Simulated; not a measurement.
## Minibands of ZnS/BeTe superlattices

Aim: gap, minibands and decay constants of ZnS/BeTe superlattices of several periods. The crystals are ZnS zinc blende(111) and BeTe zinc blende(111), on a common net of side 4.002 Å (+3.9 % and +0.0 % against typed lattice constants near PBE's). Layer spacings come from each crystal relaxed along the normal on that net, and the joins take bond lengths estimated from both crystals. The stacks are then relaxed. The first steps treat the bulk crystals alone. r2SCAN has lattice constants of its own, so the true strain differs.

Program: an electronic-structure code. Level of theory: r2SCAN DFT, plane waves, PAW files, in the first sound run; inputs show where later runs differ. Results are calculated unless marked as measured.

## (1) Set-up

Symmetry: R3m, No. 160, trigonal system. The conventional cell has a = 4.002 Å, b = 4.002 Å, c = 9.185 Å, α = 90.00°, β = 90.00°, γ = 120.00°. Nearest to Zn lie 4 S at 2.30 to 2.43 Å. Nearest to S lie 4 Zn at 2.30 to 2.43 Å. Farther neighbours and most contacts between anions are not listed.

## (2) Relaxing along the normal, strain 0.0385, crystal ZnS zinc blende(111)

The crystal is held to the common net and relaxed along the normal.

input.yaml

```yaml
crystal:
  lattice:
    - [4.002, 0.0, 0.0]
    - [-2.001, 3.4658336659, 0.0]
    - [0.0, 0.0, 9.1854501667]
  atoms:
    - { symbol: Zn, position: [0.0, 0.0, 0.0] }
    - { symbol: S, position: [0.0, 0.0, 0.25] }
    - { symbol: Zn, position: [0.3333333333, 0.6666666667, 0.3333333333] }
    - { symbol: S, position: [0.3333333333, 0.6666666667, 0.5833333333] }
    - { symbol: Zn, position: [0.6666666667, 0.3333333333, 0.6666666667] }
    - { symbol: S, position: [0.6666666667, 0.3333333333, 0.9166666667] }
kpoints:
  mp_grid: { grid: [8, 8, 4] }
scf:
  occupations: { method: fixed }
  max_iter: 120
hamiltonian:
  xc: r2scan
output: {}
relax:
  f_tol: 0.01
  max_steps: 40
  cell: { fix: [a, b, angles] }
```

Command:

```bash
$ dft run input.yaml --threads 4 --pin off --max-ram 10240MiB --backend cpu --events-out ev --progress --plain --runs-dir out
```

Numbers of over 12 decimals in the logs are rounded to 6 here.

Output:

```text
Engine: dft, x86_64-unknown-linux-gnu
Pseudopotentials: kind: paw
Pseudopotential: Zn, paw, valence charge 12, recommended cutoff 500 eV (meta_gga), Zn.paw
Pseudopotential: S, paw, valence charge 6, recommended cutoff 500 eV (meta_gga), S.paw
Functional definition: r2SCAN
  parameter k0 = 0.174
  parameter k1 = 0.065
  parameter a1 = 4.9479
  exchange = r2scan_x(k0 = k0, k1 = k1, a1 = a1)
  correlation = r2scan_c
Crystal: 6 atoms, lattice volume = 127.405 Å³
Basis set: ecut = 500 eV, 3267 PW (Γ), exchange–correlation on 120×120×288 points (64 copies of the dense FFT grid, shifted against one another)
Bands: 33, of which v1, the nominal top of the filled ones, is band 27 counted from 1 (26 counted from 0)
Symmetry: 18 space group operations
Space group: R3m (ITA 160), of the structure as read, at distance tolerance 5.0e-5 Å
k-points: 35 of 256 (time reversal used)
Non-local potential: Zn, projectors of the file, l = 0: 2, l = 1: 2, l = 2: 3, l = 3: 1
Non-local potential: S, projectors of the file, l = 0: 2, l = 1: 2, l = 2: 2
PAW form: soft (Blöchl's): semilocal exchange-correlation on the pseudo side does not see the compensation charge
PAW frozen core: Zn, regenerated for the run's functional (the file was generated under x = pbe(κ = 0.804, μ = 0.219515), c = pbe(β = 0.066725))
PAW frozen core: S, regenerated for the run's functional (the file was generated under x = pbe(κ = 0.804, μ = 0.219515), c = pbe(β = 0.066725))
PAW one-centre angular grid: Zn, 590 points (default); XC on 261 of its mesh's 2673 points in the sphere
PAW one-centre angular grid: S, 302 points (default); XC on 160 Gauss nodes
Initial density: superposition of atomic densities (neutral atoms: chi_scale 0, normalization atom), corrected by the library's trained network
Initial wavefunctions: pseudopotential atomic-orbital guess
Functional: x = r2scan, c = r2scan; τ floored in thin density (d = 2e-4 eV/Å³)
SCF iter   1: F=—  HF=-12700.057711 eV  |F-HF|=—  |Δ(HF+E_count)|=         —  Δρ=1.50e-2  dr2=1.39e-1  dr2_τ=1.55e-2  ethr=1.77e-3  ⟨swp⟩=4.7  Hψ=4126  notcnv=0  defer=105
preconditioner: auto → Resta (q_TF=auto, 2.365 Å⁻¹)  ε∞=5.8  [insulator: Δε(μ)=2.178 eV  Ē_g=11.074 eV  n_scr=36 (ndim 8)  ℏωp=24.2 eV  f_vac=0.044  ε∞_Penn≈5.8]
SCF iter   2: F=—  HF=-12700.047814 eV  |F-HF|=—  |Δ(HF+E_count)|=   9.90e-3  Δρ=2.33e-3  dr2=4.61e-3  dr2_τ=7.89e-4  ethr=2.58e-4  ⟨swp⟩=2.2  Hψ=2381  notcnv=0  defer=118
SCF iter   3: F=—  HF=-12700.043201 eV  |F-HF|=—  |Δ(HF+E_count)|=   4.61e-3  Δρ=3.17e-3  dr2=5.97e-3  dr2_τ=4.41e-5  ethr=8.54e-6  ⟨swp⟩=2.3  Hψ=2027  notcnv=0  defer=99
automatic band count: iteration 3 solves 32 bands in place of 33: the levels show a gap, and the empty bands left out lie too high to hold charge; the band table lists the bands solved (type scf.n_extra_bands for more)
SCF iter   4: F=—  HF=-12700.042733 eV  |F-HF|=—  |Δ(HF+E_count)|=   4.67e-4  Δρ=7.33e-4  dr2=3.85e-4  dr2_τ=1.21e-5  ethr=8.54e-6  ⟨swp⟩=3.0  Hψ=1726  notcnv=0  defer=99
SCF iter   5: F=—  HF=-12700.042780 eV  |F-HF|=—  |Δ(HF+E_count)|=   4.67e-5  Δρ=1.65e-4  dr2=3.33e-5  dr2_τ=7.49e-7  ethr=7.12e-7  ⟨swp⟩=2.2  Hψ=2011  notcnv=0  defer=26
SCF iter   6: F=—  HF=-12700.042788 eV  |F-HF|=—  |Δ(HF+E_count)|=   7.61e-6  Δρ=4.51e-5  dr2=1.97e-6  dr2_τ=1.11e-8  ethr=6.17e-8  ⟨swp⟩=2.0  Hψ=2042  notcnv=0  defer=25
SCF iter   7: F=—  HF=-12700.042788 eV  |F-HF|=—  |Δ(HF+E_count)|=   7.30e-7  Δρ=8.27e-6  dr2=1.00e-7  dr2_τ=1.76e-9  ethr=3.64e-9  ⟨swp⟩=2.0  Hψ=2041  notcnv=0  defer=25
SCF iter   8: F=-12700.042789 eV  HF=-12700.042789 eV  |F-HF|=1.76e-9  |Δ(HF+E_count)|=   4.12e-8  Δρ=1.41e-6  dr2=3.10e-9  dr2_τ=5.34e-11  ethr=1.85e-10  ⟨swp⟩=4.0  Hψ=4062  notcnv=0
SCF 1 converged in 8 iterations: F = -12700.042789 eV  dr2 = 3.10e-9
  greatest PAW one-centre occupation: 0.984 electrons in one spin orbital (limit 2), on the Zn atom at site 4 (counted from 0), in its partial waves of l = 2
relax step   1: F+E_penalty+E_count = -12700.04278854 eV  Δ(F+E_penalty+E_count) = +0.000e0 eV  max|allowed force component| = 3.336e-1 eV/Å  Δτ_max = 0.0000 Å  P = -4.928 GPa  Ω = 127.405 Å³  fix = [a, b, alpha, beta, gamma]  reactions: a -7.461, b -7.461 GPa  (8 SCF iters, dr2 threshold 1.00e-7 eV, accepted)
Crystal: 6 atoms, lattice volume = 125.868 Å³
Basis set: ecut = 500 eV, 3219 PW (Γ), exchange–correlation on 120×120×288 points (64 copies of the dense FFT grid, shifted against one another)
Initial density: handed on by an earlier stage of this run
Initial wavefunctions: those handed on with the density
iter 1 solved again at ethr=7.47e-6 eV; its pass at ethr=3.10e-3 eV (dr2=4.03e-3 eV) is discarded
SCF iter   1: F=—  HF=-12700.050838 eV  |F-HF|=—  |Δ(HF+E_count)|=         —  Δρ=2.51e-3  dr2=4.03e-3  dr2_τ=1.27e-2  ethr=7.47e-6  ⟨swp⟩=2.0  Hψ=5718  notcnv=0  defer=63
automatic band count: iteration 1 solves 31 bands in place of 33: the levels show a gap, and the empty bands left out lie too high to hold charge; the band table lists the bands solved (type scf.n_extra_bands for more)
preconditioner: auto → Resta (q_TF=auto, 2.369 Å⁻¹)  ε∞=6.5  [insulator: Δε(μ)=2.138 eV  Ē_g=10.357 eV  n_scr=36 (ndim 8)  ℏωp=24.3 eV  f_vac=0.035  ε∞_Penn≈6.5]
SCF iter   2: F=—  HF=-12700.067478 eV  |F-HF|=—  |Δ(HF+E_count)|=   1.66e-2  Δρ=1.23e-3  dr2=1.01e-3  dr2_τ=3.32e-5  ethr=7.46e-6  ⟨swp⟩=3.2  Hψ=2193  notcnv=0  defer=63
SCF iter   3: F=—  HF=-12700.067558 eV  |F-HF|=—  |Δ(HF+E_count)|=   8.07e-5  Δρ=3.85e-4  dr2=1.66e-4  dr2_τ=4.77e-6  ethr=1.87e-6  ⟨swp⟩=3.0  Hψ=2093  notcnv=0  defer=65
SCF iter   4: F=—  HF=-12700.067630 eV  |F-HF|=—  |Δ(HF+E_count)|=   7.15e-5  Δρ=1.59e-4  dr2=2.74e-5  dr2_τ=5.82e-7  ethr=3.07e-7  ⟨swp⟩=2.1  Hψ=1964  notcnv=0  defer=38
SCF iter   5: F=—  HF=-12700.067632 eV  |F-HF|=—  |Δ(HF+E_count)|=   2.59e-6  Δρ=9.85e-5  dr2=9.73e-6  dr2_τ=1.53e-7  ethr=5.08e-8  ⟨swp⟩=2.0  Hψ=1925  notcnv=0  defer=40
SCF iter   6: F=—  HF=-12700.067629 eV  |F-HF|=—  |Δ(HF+E_count)|=   3.71e-6  Δρ=2.04e-5  dr2=6.13e-7  dr2_τ=5.59e-9  ethr=1.80e-8  ⟨swp⟩=2.0  Hψ=1921  notcnv=0  defer=43
SCF iter   7: F=-12700.067629 eV  HF=-12700.067629 eV  |F-HF|=9.18e-9  |Δ(HF+E_count)|=   4.52e-7  Δρ=4.25e-6  dr2=1.30e-8  dr2_τ=8.47e-10  ethr=1.11e-9  ⟨swp⟩=4.0  Hψ=4061  notcnv=0
SCF 2 converged in 7 iterations: F = -12700.067629 eV  dr2 = 1.30e-8
relax step   2: F+E_penalty+E_count = -12700.06762912 eV  Δ(F+E_penalty+E_count) = -2.484e-2 eV  max|allowed force component| = 2.045e-1 eV/Å  Δτ_max = 0.0186 Å  P = -4.401 GPa  Ω = 125.868 Å³  energy of the carried Pulay correction = +3.219e-4 eV  fix = [a, b, alpha, beta, gamma]  reactions: a -7.086, b -7.086 GPa  (7 SCF iters, dr2 threshold 6.00e-7 eV, accepted)
Crystal: 6 atoms, lattice volume = 125.920 Å³
iter 1 solved again at ethr=8.83e-6 eV; its pass at ethr=3.10e-3 eV (dr2=4.77e-3 eV) is discarded
SCF iter   1: F=—  HF=-12700.068952 eV  |F-HF|=—  |Δ(HF+E_count)|=         —  Δρ=2.49e-3  dr2=4.72e-3  dr2_τ=1.23e-2  ethr=8.83e-6  ⟨swp⟩=3.0  Hψ=4714  notcnv=0  defer=63
automatic band count: iteration 1 solves 31 bands in place of 33: the levels show a gap, and the empty bands left out lie too high to hold charge; the band table lists the bands solved (type scf.n_extra_bands for more)
preconditioner: auto → Resta (q_TF=auto, 2.369 Å⁻¹)  ε∞=6.5  [insulator: Δε(μ)=2.093 eV  Ē_g=10.340 eV  n_scr=36 (ndim 8)  ℏωp=24.3 eV  f_vac=0.036  ε∞_Penn≈6.5]
SCF iter   2: F=—  HF=-12700.077740 eV  |F-HF|=—  |Δ(HF+E_count)|=   8.79e-3  Δρ=1.11e-3  dr2=7.59e-4  dr2_τ=3.09e-5  ethr=8.74e-6  ⟨swp⟩=3.1  Hψ=2189  notcnv=0  defer=64
SCF iter   3: F=—  HF=-12700.077782 eV  |F-HF|=—  |Δ(HF+E_count)|=   4.18e-5  Δρ=2.68e-4  dr2=6.62e-5  dr2_τ=1.38e-6  ethr=1.40e-6  ⟨swp⟩=2.0  Hψ=1998  notcnv=0  defer=63
SCF iter   4: F=—  HF=-12700.077840 eV  |F-HF|=—  |Δ(HF+E_count)|=   5.85e-5  Δρ=9.76e-5  dr2=1.07e-5  dr2_τ=1.11e-7  ethr=1.23e-7  ⟨swp⟩=2.0  Hψ=1935  notcnv=0  defer=25
SCF iter   5: F=—  HF=-12700.077842 eV  |F-HF|=—  |Δ(HF+E_count)|=   1.55e-6  Δρ=6.35e-5  dr2=3.75e-6  dr2_τ=4.42e-8  ethr=1.98e-8  ⟨swp⟩=2.0  Hψ=1925  notcnv=0  defer=26
SCF iter   6: F=-12700.077840 eV  HF=-12700.077840 eV  |F-HF|=1.75e-7  |Δ(HF+E_count)|=   1.62e-6  Δρ=1.54e-5  dr2=3.38e-7  dr2_τ=2.71e-9  ethr=1.11e-9  ⟨swp⟩=3.4  Hψ=5044  notcnv=0
SCF 3 converged in 6 iterations: F = -12700.077840 eV  dr2 = 3.38e-7
relax step   3: F+E_penalty+E_count = -12700.07784040 eV  Δ(F+E_penalty+E_count) = -1.021e-2 eV  max|allowed force component| = 1.223e-2 eV/Å  Δτ_max = 0.0183 Å  P = -4.696 GPa  Ω = 125.920 Å³  energy of the carried Pulay correction = +3.110e-4 eV  fix = [a, b, alpha, beta, gamma]  reactions: a -6.936, b -6.936 GPa  (6 SCF iters, dr2 threshold 6.00e-7 eV, accepted)
[...]
relax step   4: F+E_penalty+E_count = -12700.07799397 eV  Δ(F+E_penalty+E_count) = -1.536e-4 eV  max|allowed force component| = 4.372e-4 eV/Å  Δτ_max = 0.0003 Å  P = -4.610 GPa  Ω = 125.761 Å³  energy of the carried Pulay correction = +3.446e-4 eV  fix = [a, b, alpha, beta, gamma]  reactions: a -6.913, b -6.913 GPa  (4 SCF iters, dr2 threshold 1.17e-7 eV, accepted)
Initial wavefunctions: pseudopotential atomic-orbital guess (no wavefunctions were taken with the density)
iter 1 solved again at ethr=1.02e-7 eV; its pass at ethr=3.10e-3 eV (dr2=5.52e-5 eV) is discarded
SCF iter   1: F=—  HF=-12700.077664 eV  |F-HF|=—  |Δ(HF+E_count)|=         —  Δρ=2.03e-5  dr2=1.85e-7  dr2_τ=1.10e-7  ethr=1.02e-7  ⟨swp⟩=4.1  Hψ=7821  notcnv=0  defer=123
preconditioner: auto → Resta (q_TF=auto, 2.370 Å⁻¹)  ε∞=6.0  [insulator: Δε(μ)=2.111 eV  Ē_g=10.925 eV  n_scr=36 (ndim 8)  ℏωp=24.3 eV  f_vac=0.036  ε∞_Penn≈6.0]
SCF iter   2: F=—  HF=-12700.077663 eV  |F-HF|=—  |Δ(HF+E_count)|=   9.85e-7  Δρ=2.00e-5  dr2=2.06e-7  dr2_τ=9.33e-9  ethr=3.42e-10  ⟨swp⟩=2.0  Hψ=1952  notcnv=0  defer=91
SCF iter   3: F=—  HF=-12700.077663 eV  |F-HF|=—  |Δ(HF+E_count)|=   4.30e-8  Δρ=5.50e-6  dr2=1.88e-8  dr2_τ=1.82e-9  ethr=3.42e-10  ⟨swp⟩=2.0  Hψ=1622  notcnv=0  defer=91
SCF iter   4: F=—  HF=-12700.077663 eV  |F-HF|=—  |Δ(HF+E_count)|=   5.81e-9  Δρ=9.36e-7  dr2=1.43e-9  dr2_τ=3.48e-11  ethr=3.48e-11  ⟨swp⟩=2.0  Hψ=1931  notcnv=0  defer=91
SCF iter   5: F=—  HF=-12700.077663 eV  |F-HF|=—  |Δ(HF+E_count)|=   1.26e-9  Δρ=3.22e-7  dr2=2.35e-10  dr2_τ=7.95e-12  ethr=2.65e-12  ⟨swp⟩=2.3  Hψ=1895  notcnv=0  defer=91
SCF iter   6: F=-12700.077663 eV  HF=-12700.077663 eV  |F-HF|=1.64e-11  |Δ(HF+E_count)|=  5.82e-11  Δρ=1.18e-7  dr2=1.01e-11  dr2_τ=6.68e-13  ethr=1.00e-12  ⟨swp⟩=4.6  Hψ=4187  notcnv=0
SCF 5 converged in 6 iterations: F = -12700.077663 eV  dr2 = 1.01e-11
relax step   5: F+E_penalty+E_count = -12700.07766320 eV  Δ(F+E_penalty+E_count) = +3.308e-4 eV  max|allowed force component| = 4.417e-4 eV/Å  Δτ_max = 0.0000 Å  P = -4.612 GPa  Ω = 125.761 Å³  fix = [a, b, alpha, beta, gamma]  reactions: a -6.915, b -6.915 GPa  stress off target by 7.42e-3 GPa on what of the cell is left free  SCF on the basis re-selected at this cell (its energy is not comparable with the rows above)  (6 SCF iters)
basis re-selected at this cell: Δ(F+E_penalty+E_count) = +3.308e-4 eV, ΔP = -0.003 GPa vs the last step (what re-selecting the basis moved, of the pressure what is left beyond the Pulay correction that the steps carried, after the strain that the cell walked since its last selection, with what the two solves' SCF thresholds leave and, on support functions, any second-order correction that the steps lacked; it is no m [...]
SCF converged after 6 iterations
Free energy (F): -12700.077663 eV
Harris-Foulkes:  -12700.077663 eV  (|F-HF|=1.64e-11)
Internal energy: -12700.077663 eV  (E = F + TS)
E sigma→0 (E₀):  -12700.077663 eV
Fermi energy:    4.938811 eV
--- Per-component energies (eV) ---
  E_band       = -38.192926
  E_kinetic    = 707.292042
  E_local      = -6256.116872  (includes V_loc(G=0)·N_el)
  E_nonlocal   = 1941.738023
  E_hartree    = 2619.990400
  E_xc         = -644.114519
  E_vxc        = -440.150099  (∫ρ·V_xc dr)
  E_paw        = -7382.338455  (= ΣΔE_a)
  E_vpaw       = -1252.752267  (= ΣTr[D̂ρ^β])
  E_aug_tail   = -0.000145  (compensation charges beyond the density's cutoff)
  E_vtau       = 21.815495  (kinetic-family band-sum trace: ∫τ·v_τ [+ j·A + Jᵃ·Aᵃ] dr)
  E_ewald      = -3685.650981
  E_core_change = -0.877156  (= ΣΔE_core)
  E_smearing   = -0.000000  (= −TS)
  E_closure    = 0.000000  (closes the sum)
  Σ components = -12700.077663   (vs F -12700.077663, Δ=0.00e0)
--- Forces (eV/Å), atoms counted from 1 ---
  atom   1  Zn    -0.00000000     0.00000000    -0.00044285
  atom   2  S      0.00000000    -0.00000000     0.00044047
  atom   3  Zn    -0.00000000     0.00000000    -0.00044285
  atom   4  S      0.00000000    -0.00000000     0.00044047
  atom   5  Zn    -0.00000000     0.00000000    -0.00044285
  atom   6  S      0.00000000    -0.00000000     0.00044047
  max |Σ_I F_I| component: 7.15e-6 eV/Å
--- Stress (GPa, compression-positive) ---
       -6.914696       0.000000      -0.000000
        0.000000      -6.914696      -0.000000
       -0.000000      -0.000000      -0.007421
  P = ⅓ Tr σ = -4.6123 GPa (-46.123 kbar)
--- Relaxed structure (4 steps of the walk, 4 accepted, 1 SCFs on fresh bases) ---
  F+E_penalty+E_count = -12700.07766320 eV   max|allowed force component| = 4.417e-4 eV/Å   (the final SCF, on the basis selected at the relaxed cell)
  cell:  # Å, volume = 125.7607 Å³
    - [4.002000, 0, 0]
    - [-2.001000, 3.465834, 0]
    - [0, 0, 9.066928]
  atoms:
    - { symbol: Zn, position: [0, 0, -0.00399137] }
    - { symbol: S, position: [0, 0, 0.253991] }
    - { symbol: Zn, position: [0.333333, 0.666667, 0.329342] }
    - { symbol: S, position: [0.333333, 0.666667, 0.587325] }
    - { symbol: Zn, position: [0.666667, 0.333333, 0.662675] }
    - { symbol: S, position: [0.666667, 0.333333, 0.920658] }
```

It took 21 s on 4 threads of Intel Xeon Platinum 8488C (Sapphire Rapids), shared host; peak memory 0.76 GiB; 80 s of CPU time.

Relaxation path:

| step | energy less that of the first step (eV) | largest force component (eV/Å) | pressure (GPa) | volume (Å³) |
| --- | --- | --- | --- | --- |
| 1 | 0.0000 | 0.3336 | -4.93 | 127.40 |
| 2 | -0.0248 | 0.2045 | -4.40 | 125.87 |
| 3 | -0.0351 | 0.0122 | -4.70 | 125.92 |
| 4 | -0.0352 | 0.0004 | -4.61 | 125.76 |
| 5* | -0.0349 | 0.0004 | -4.61 | 125.76 |

Relaxation steps marked * repeat the geometry before them on a plane-wave basis chosen anew for their cell, so energy and pressure can jump there.

The run keeps the 18 symmetry operations that it works with, so distortions that break them were not tested.

| conventional cell, symmetrised | before | after | change |
| --- | --- | --- | --- |
| a (Å) | 4.002 | 4.002 | -0.0 % |
| b (Å) | 4.002 | 4.002 | -0.0 % |
| c (Å) | 9.185 | 9.067 | -1.3 % |
| volume (Å³/atom) | 21.23 | 20.96 | -1.3 % |

The atoms that moved most (Å, as changes of fractional coordinates times the final cell):

| atom | dx | dy | dz | length |
| --- | --- | --- | --- | --- |
| S2 | 0.000 | 0.000 | 0.036 | 0.036 |
| S4 | 0.000 | 0.000 | 0.036 | 0.036 |
| Zn3 | 0.000 | 0.000 | -0.036 | 0.036 |
| Zn1 | 0.000 | 0.000 | -0.036 | 0.036 |
| Zn5 | 0.000 | 0.000 | -0.036 | 0.036 |
| S6 | 0.000 | 0.000 | 0.036 | 0.036 |

The relaxed structure:

```xyz
6
Lattice="4.0020 0.0000 0.0000 -2.0010 3.4658 0.0000 0.0000 0.0000 9.0669" Properties=species:S:1:pos:R:3 pbc="T T T"
Zn    0.0000    0.0000   -0.0362
S     0.0000    0.0000    2.3029
Zn    0.0000    2.3106    2.9861
S     0.0000    2.3106    5.3252
Zn    2.0010    1.1553    6.0084
S     2.0010    1.1553    8.3475
```

This step gave:

| Item | Value |
| --- | --- |
| free energy | -12700.0777 eV |
| Fermi energy | 4.939 eV |
| pressure | -4.612 GPa |

The relaxation ends with a largest force component of 4.4e-4 eV/Å.

## (3) Band edges, strain 0.0385, crystal ZnS zinc blende(111)

The band edges of this cell are searched, off the mesh as well.

input.yaml

```yaml
crystal:
  lattice:
    - [4.002, 0.0, 0.0]
    - [-2.001, 3.4658336659, 0.0]
    - [0.0, 0.0, 9.0669276563]
  atoms:
    - { symbol: Zn, position: [0.0, 0.0, -0.0039913742] }
    - { symbol: S, position: [0.0, 0.0, 0.2539913742] }
    - { symbol: Zn, position: [0.3333333333, 0.6666666667, 0.3293419591] }
    - { symbol: S, position: [0.3333333333, 0.6666666667, 0.5873247076] }
    - { symbol: Zn, position: [0.6666666667, 0.3333333333, 0.6626752924] }
    - { symbol: S, position: [0.6666666667, 0.3333333333, 0.9206580409] }
kpoints:
  mp_grid: { grid: [8, 8, 4] }
  band_path: { path: [VBM, CBM], npoints: 24 }
scf:
  occupations: { method: fixed }
  max_iter: 120
hamiltonian:
  xc: r2scan
output:
  eigenvalues: true
checkpoint:
  write: ZnS.run
  compress: false
  write_wavefunctions: false
```

Output:

```text
[...]
Crystal: 6 atoms, lattice volume = 125.761 Å³
Basis set: ecut = 500 eV, 3219 PW (Γ), exchange–correlation on 120×120×288 points (64 copies of the dense FFT grid, shifted against one another)
Bands: 33, of which v1, the nominal top of the filled ones, is band 27 counted from 1 (26 counted from 0)
Symmetry: 18 space group operations
[...]
k-points: 35 of 256 (time reversal used)
[...]
SCF iter   1: F=—  HF=-12700.091729 eV  |F-HF|=—  |Δ(HF+E_count)|=         —  Δρ=1.51e-2  dr2=1.40e-1  dr2_τ=1.57e-2  ethr=1.77e-3  ⟨swp⟩=4.7  Hψ=4152  notcnv=0  defer=101
[...]
SCF iter   7: F=-12700.077663 eV  HF=-12700.077663 eV  |F-HF|=2.48e-8  |Δ(HF+E_count)|=   6.89e-7  Δρ=8.36e-6  dr2=9.77e-8  dr2_τ=1.90e-9  ethr=1.85e-10  ⟨swp⟩=6.8  Hψ=4852  notcnv=0
SCF 1 converged in 7 iterations: F = -12700.077663 eV  dr2 = 9.77e-8
[...]
NSCF: frozen V_eff on 34 k-points
[...]
SCF converged after 7 iterations
Free energy (F): -12700.077663 eV
[...]
Internal energy: -12700.077663 eV  (E = F + TS)
E sigma→0 (E₀):  -12700.077663 eV
Fermi energy:    4.938904 eV
[...]
--- Band table (eV; the first three rows and the last of 35) ---
  k-point 0: bands = [... 23 lower, 3.9085, 4.6420, 4.6420, 4.9389, 7.0498, 8.0843, 8.0843, 11.3612, ... 2 higher]
  k-point 1: bands = [... 23 lower, 4.1289, 4.4150, 4.5657, 4.5657, 7.4580, 7.9342, 8.2032, 11.5003, ... 2 higher]
  k-point 2: bands = [... 23 lower, 4.3706, 4.3706, 4.3706, 4.3706, 7.8750, 8.0243, 8.0243, 11.7174, ... 2 higher]
  k-point 34: bands = [... 23 lower, 2.6118, 2.9521, 2.9521, 3.5602, 10.2109, 10.6740, 10.6740, 10.8658, ... 2 higher]
```

Run time: 13 s. Hardware: 4 threads; peak memory 0.73 GiB.

The column dr2 measures how far the density is from self-consistency, as an energy; F and HF (Harris–Foulkes) agree once it is small.

Numbers from this step:

* gap on the k-mesh: 2.111 eV
* gap on path: 2.111 eV, by band count; negative where bands overlap
* edge places on path: 0, 0 1/A along the path

Levels at VBM (eV): -6.48, -6.48, -6.46, -6.38, -6.38, -6.38, -6.38, -6.26, -6.26, -6.01, -6.01, -6.00, -6.00, -6.00, -6.00, -3.70, -3.70, -1.03, -1.03, -1.03, -1.03, -0.30, -0.30, 0.00, 2.11, 3.15, 3.15, 6.42, 6.42, 7.00.

The searched edges give 2.11 eV, as on the mesh.

(Part 1 of 5 ends here.)

[Logs are printed without paths, hosts, clocks, repeated set-up lines and the standing remarks that a program may print on its own settings, such as how far it seeks lower states.]

[Hosts, paths, dates, database ids (printed as entryN), source tags and the programs' standing remarks are cut or masked in the printed files.]
